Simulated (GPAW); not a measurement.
**C K-edge XANES of SiC (Moissanite, P6_3mc)**

How does the C K edge of SiC (Moissanite, P6_3mc) move when the bonds are compressed or stretched?

Method: X-ray absorption from dipole matrix elements to empty bands, plane-wave PAW LDA, in GPAW 26.7.0.

## (1) The starting structure

The structure is hexagonal, space group P6_3mc (No. 186). Conventional cell: a = 3.076 Å, b = 3.076 Å, c = 5.048 Å, α = 90.00°, β = 90.00°, γ = 120.00°. Nearest to Si lie 4 C at 1.87 to 1.94 Å. Nearest to C lie 4 Si at 1.87 to 1.94 Å. Farther neighbours are not listed.

## (2) The field without a hole

The ground state comes first: it tells whether the system has a gap, which decides how the excited electron is treated.

scf.py

```python
import numpy as np
from ase import Atoms
from ase.parallel import parprint, paropen
from gpaw import GPAW, PW, FermiDirac, Mixer, MixerDif, setup_paths
from gpaw.test import gen
setup_paths.insert(0, '.')
gen('C', name='nch1s', xcname='LDA', corehole=(1, 0, 0), write_xml=True)
from gpaw.mpi import world
world.barrier()

atoms = Atoms('Si2C2',
    cell=[[3.076, 0, 0],
     [-1.538, 2.66389414, 0],
     [0, 0, 5.048]],
    scaled_positions=[[0.66666667, 0.33333333, 0.5],
     [0.33333333, 0.66666667, 0],
     [0.66666667, 0.33333333, 0.885],
     [0.33333333, 0.66666667, 0.385]],
    pbc=True)
atoms.calc = calc = GPAW(legacy_gpaw=True, mode=PW(430, force_complex_dtype=True), xc='LDA', setups={2: 'nch1s'},
    kpts={'size': (9, 9, 5), 'gamma': True}, occupations=FermiDirac(0.05),
    charge=0, mixer=Mixer(0.1, 5, 50), maxiter=150,
    convergence={'density': 0.0001, 'eigenstates': 1e-6}, txt='scf.txt')
energy = atoms.get_potential_energy() + calc.get_reference_energy()
ef = calc.get_fermi_level()
out = dict(energy=energy, fermi=ef, forces=atoms.get_forces().tolist())
parprint(f'all-electron energy {energy:.4f} eV, Fermi level {ef:.4f} eV')
ev = np.array([[calc.get_eigenvalues(k, s) for k in range(len(calc.get_ibz_k_points()))] for s in range(calc.get_number_of_spins())])
out['homo'], out['lumo'], out['counts'] = ev[ev < ef].max(), ev[ev > ef].min(), sorted(set((ev < ef).sum((0, 2)).tolist()))
out['filled'] = (ev[:, 0] < ef).sum(1).tolist()
import json
with paropen('out.json', 'w') as f:
    json.dump(out, f)
```

Launch:

```console
$ OMP_NUM_THREADS=1 mpirun -n 4 gpaw python scf.py
```

Numbers of over 12 decimals in the logs are rounded to 6 here.

What it wrote:

```text
Input parameters:
  convergence: {density: 0.0001,
                eigenstates: 1e-06}
  kpts: {gamma: True,
         size: (9, 9, 5)}
  maxiter: 150
  mixer: {backend: pulay,
          beta: 0.1,
          method: separate,
          nmaxold: 5,
          weight: 50}
  mode: {ecut: 430.0,
         force_complex_dtype: True,
         name: pw}
  occupations: {fixmagmom: False,
                name: fermi-dirac,
                width: 0.05}
  setups: {2: nch1s}

Initialize ...

[... PAW data sets ...]

Reference energy: -17755.031451  # eV

Spin-paired calculation

[... convergence settings ...]
Symmetries present (total): 4
  [... symmetry matrices ...]

405 k-points: 9 x 9 x 5 Monkhorst-Pack grid
73 k-points in the irreducible part of the Brillouin zone
       k-points in crystal coordinates                weights
   0:     0.00000000    0.00000000    0.00000000          1/405
   1:     0.00000000    0.00000000    0.20000000          2/405
   2:     0.00000000    0.00000000    0.40000000          2/405
   3:     0.11111111    0.00000000   -0.40000000          6/405
   4:     0.11111111    0.00000000   -0.20000000          6/405
   5:     0.11111111    0.00000000    0.00000000          6/405
   6:     0.11111111    0.00000000    0.20000000          6/405
   7:     0.11111111    0.00000000    0.40000000          6/405
   8:     0.11111111    0.11111111    0.00000000          6/405
   9:     0.11111111    0.11111111    0.20000000          8/405
          ...
  72:     0.44444444    0.44444444    0.40000000          4/405

Wave functions: Plane wave expansion
  Cutoff energy: 430.000 eV
  Number of coefficients (min, max): 822, 854
  Pulay-stress correction: 0.000000 eV/Ang^3 (de/decut=0.000000)
  Using FFTW library
  Wavefunction extrapolation:
    Improved wavefunction reuse through dual PAW basis

Occupation numbers: Fermi-Dirac:
  width: 0.0500  # eV

Eigensolver
   Davidson(niter=2)

Densities:
  Coarse grid: 15*15*25 grid
  Fine grid: 30*30*50 grid
  Total Charge: 0.000000

Density mixing:
  Method: separate
  Backend: pulay
  Linear mixing parameter: 0.1
  old densities: 5
  Width of damping distribution: 1.1
  Damping of long wavelength oscillations: 50

[... Hamiltonian set-up ...]
Number of atoms: 4
Number of atomic orbitals: 16
Number of bands in calculation: 14
Number of valence electrons: 16
Bands to converge: occupied

... initialized

Initializing position-dependent things.

Density initialized from atomic densities
Creating initial wave functions:
  14 bands from LCAO basis set

           C

           Si
        C

        Si

Atomic positions and initial magnetic moments

Positions:
   0 Si     1.538000    0.887965    2.524000    ( 0.0000,  0.0000,  0.0000)
   1 Si    -0.000000    1.775929    0.000000    ( 0.0000,  0.0000,  0.0000)
   2 C      1.538000    0.887965    4.467480    ( 0.0000,  0.0000,  0.0000)
   3 C     -0.000000    1.775929    1.943480    ( 0.0000,  0.0000,  0.0000)

Unit cell:
           periodic     x           y           z      points  spacing
  1. axis:    yes    3.076000    0.000000    0.000000    15     0.1776
  2. axis:    yes   -1.538000    2.663894    0.000000    15     0.1776
  3. axis:    yes    0.000000    0.000000    5.048000    25     0.2019

  Lengths:   3.076000   3.076000   5.048000
  Angles:   90.000000  90.000000 120.000000

Effective grid spacing dv^(1/3) = 0.1945

iter:   1   -36.581112
iter:   2   -35.089505   -1.65  -0.56
iter:   3   -33.087276   -0.82  -0.66
iter:   4   -33.080263   -1.99  -1.14
iter:   5   -33.073128   -2.04  -1.44
iter:   6   -33.056850   -2.83  -1.69
iter:   7   -33.053457   -3.78  -2.12
iter:   8   -33.053443c  -4.06  -2.69
iter:   9   -33.053312c  -4.43  -2.81
iter:  10   -33.053227c  -5.37  -2.96
iter:  11   -33.053226c  -6.91c -4.02c

Converged after 11 iterations.

Dipole moment: (0.000048, -0.000195, 1.926872) |e|*Ang

Energy contributions relative to reference atoms: (reference = -17755.031451)

Kinetic:        +32.259106
Potential:      -26.881843
External:        +0.000000
XC:             -38.379866
Entropy (-ST):   -0.000000
Local:           -0.050624
SIC:             +0.000000
--------------------------
Free energy:    -33.053226
Extrapolated:   -33.053226

Showing only first 2 kpts
 Kpt  Band  Eigenvalues  Occupancy
  0     6      8.05795    2.00000
  0     7      8.32300    2.00000
  0     8     12.90624    0.00000
  0     9     14.37860    0.00000

  1     6      7.89329    2.00000
  1     7      7.91695    2.00000
  1     8     13.08396    0.00000
  1     9     14.78405    0.00000

Fermi level: 9.31959

Gap: 2.199 eV
Transition (v -> c):
  (s=0, k=0, n=7, [0.00, 0.00, 0.00]) -> (s=0, k=47, n=8, [0.33, 0.33, 0.00])
Direct/indirect transitions are different
Direct gap: 4.022 eV
Transition at: (s=0, k=60, n=7, [0.44, 0.00, 0.00])

Forces in eV/Ang:
  0 Si   -0.00000    0.30188    0.74785
  1 Si    0.00000   -0.30683    0.74753
  2 C     0.00000    0.11517   -0.73711
  3 C     0.00000   -0.11026   -0.73599
Scalar-relativistic atomic LDA calculation for C (Carbon, Z=6)
Core hole in 1s state (1s occupation: 2.0)
300 radial gridpoints.
|------------------------------------------------|
|------------------------------------------------|
[... the atom generator's iteration count ...]

Energy contributions:
-------------------------
Kinetic:      +37.233774
XC:            -4.729621
Potential:    -69.944456
-------------------------
Total:        -37.440303

state      eigenvalue         ekin         rmax
-----------------------------------------------
1s^2.0 :    -9.951671    15.733548        0.175
2s^2.0 :    -0.501207     1.649369        1.216
2p^2.0 :    -0.198967     1.233970        1.191
-----------------------------------------------
(units: Bohr and Hartree)

Generating PAW setup
Kinetic energy of the core from tauc = 31.481335
Cutoffs:
rc(s)=1.200
rc(p)=1.200
rc(d)=1.200
rc(vbar)=1.080
rc(comp)=1.200
rc(nct)=1.200

Kinetic energy of the core states: 31.467096
Charge: 0.0
Core electrons: 2.0
Valence electrons: 4.0
Pseudo-core charge: 0.032813
Shape function alpha=6.944
Pseudo-electron charge 4.032078
state    eigenvalue         norm
--------------------------------
2s(2) :    -0.501207     1.045313
*s    :     0.498793
2p(2) :    -0.198967     0.954320
*p    :     0.801033
*d    :     0.000000
--------------------------------

Diagonalizing with gridspacing h=0.050

state   all-electron     PAW
-------------------------------
2s:      -0.501207    -0.501829
2p:      -0.198967    -0.199729
*d:                    0.045938
*f:                    0.074849
-------------------------------
all-electron energy -17788.0847 eV, Fermi level 9.3196 eV
```

Wall time 6.1 s (4 MPI ranks of Arm Neoverse V1, shared host); peak memory 0.17 GiB; 24 s of CPU time.

The mesh shows a gap of 2.20 eV, so the hole is first treated in a charged cell, without the excited electron.

## (3) Supercell without a hole, the energy reference

The photon energy needs a difference of total energies, so the cell and mesh of the coming hole run are first run without a hole.

scf.py: that of step 2 with these lines changed.

```diff
@@ -10,13 +10,25 @@
 
-atoms = Atoms('Si2C2',
-    cell=[[3.076, 0, 0],
-     [-1.538, 2.66389414, 0],
-     [0, 0, 5.048]],
-    scaled_positions=[[0.66666667, 0.33333333, 0.5],
-     [0.33333333, 0.66666667, 0],
-     [0.66666667, 0.33333333, 0.885],
-     [0.33333333, 0.66666667, 0.385]],
+atoms = Atoms('Si8C8',
+    cell=[[-3.076, 0, -5.048],
+     [3.076, 0, -5.048],
+     [3.076, -5.32778828, 0]],
+    scaled_positions=[[0.41666667, 0.08333333, 0.83333333],
+     [0.41666667, 0.08333333, 0.33333333],
+     [0.91666667, 0.58333333, 0.83333333],
+     [0.91666667, 0.58333333, 0.33333333],
+     [0.83333333, 0.16666667, 0.66666667],
+     [0.83333333, 0.16666667, 0.16666667],
+     [0.33333333, 0.66666667, 0.66666667],
+     [0.33333333, 0.66666667, 0.16666667],
+     [0.22416667, 0.89083333, 0.83333333],
+     [0.22416667, 0.89083333, 0.33333333],
+     [0.72416667, 0.39083333, 0.83333333],
+     [0.72416667, 0.39083333, 0.33333333],
+     [0.64083333, 0.97416667, 0.66666667],
+     [0.64083333, 0.97416667, 0.16666667],
+     [0.14083333, 0.47416667, 0.66666667],
+     [0.14083333, 0.47416667, 0.16666667]],
     pbc=True)
-atoms.calc = calc = GPAW(legacy_gpaw=True, mode=PW(430, force_complex_dtype=True), xc='LDA', setups={2: 'nch1s'},
-    kpts={'size': (9, 9, 5), 'gamma': True}, occupations=FermiDirac(0.05),
+atoms.calc = calc = GPAW(legacy_gpaw=True, mode=PW(430, force_complex_dtype=True), xc='LDA', setups={8: 'nch1s'},
+    kpts={'size': (4, 4, 4), 'gamma': True}, occupations=FermiDirac(0.02),
     charge=0, mixer=Mixer(0.1, 5, 50), maxiter=150,
```

What it wrote:

```text
Input parameters:
  convergence: {density: 0.0001,
                eigenstates: 1e-06}
  kpts: {gamma: True,
         size: (4, 4, 4)}
  maxiter: 150
  mixer: {backend: pulay,
          beta: 0.1,
          method: separate,
          nmaxold: 5,
          weight: 50}
  mode: {ecut: 430.0,
         force_complex_dtype: True,
         name: pw}
  occupations: {fixmagmom: False,
                name: fermi-dirac,
[...]
--------------------------------
2s(2) :    -0.501207     1.045313
*s    :     0.498793
2p(2) :    -0.198967     0.954320
*p    :     0.801033
*d    :     0.000000
--------------------------------

Diagonalizing with gridspacing h=0.050

state   all-electron     PAW
-------------------------------
2s:      -0.501207    -0.501829
2p:      -0.198967    -0.199729
*d:                    0.045938
*f:                    0.074849
-------------------------------
all-electron energy -71152.3048 eV, Fermi level 9.0428 eV
[key lines of the parts left out:]
Converged after 14 iterations.
Dipole moment: (-9.227234, 0.000009, -10.901462) |e|*Ang
Free energy:   -132.179030
Fermi level: 9.04279
```

The job ended after 40 s (4 MPI ranks; peak memory 0.28 GiB; 2.7 min of CPU time).

Reference energy: -71152.305 eV with the cores included.

[end of part 1 of 4]

[Banner, clock and machine lines of the logs are left out without a mark of their own.]

[Logs are printed without paths, hosts, clocks, repeated set-up lines and the standing remarks that a program may print on its own settings, such as how far it seeks lower states.]

[Hosts, paths, dates, database ids (printed as entryN), source tags and the programs' standing remarks are cut or masked in the printed files.]

[Lists of maxima count a maximum above −3 eV only where it reaches 4 % of the highest in the window and stands out from its surroundings by 2 % of it (1.5 % where it reaches 55 %); shoulders and weaker maxima are passed over, and of the rest the first, up to two pre-edge ones and the few strongest are named.]
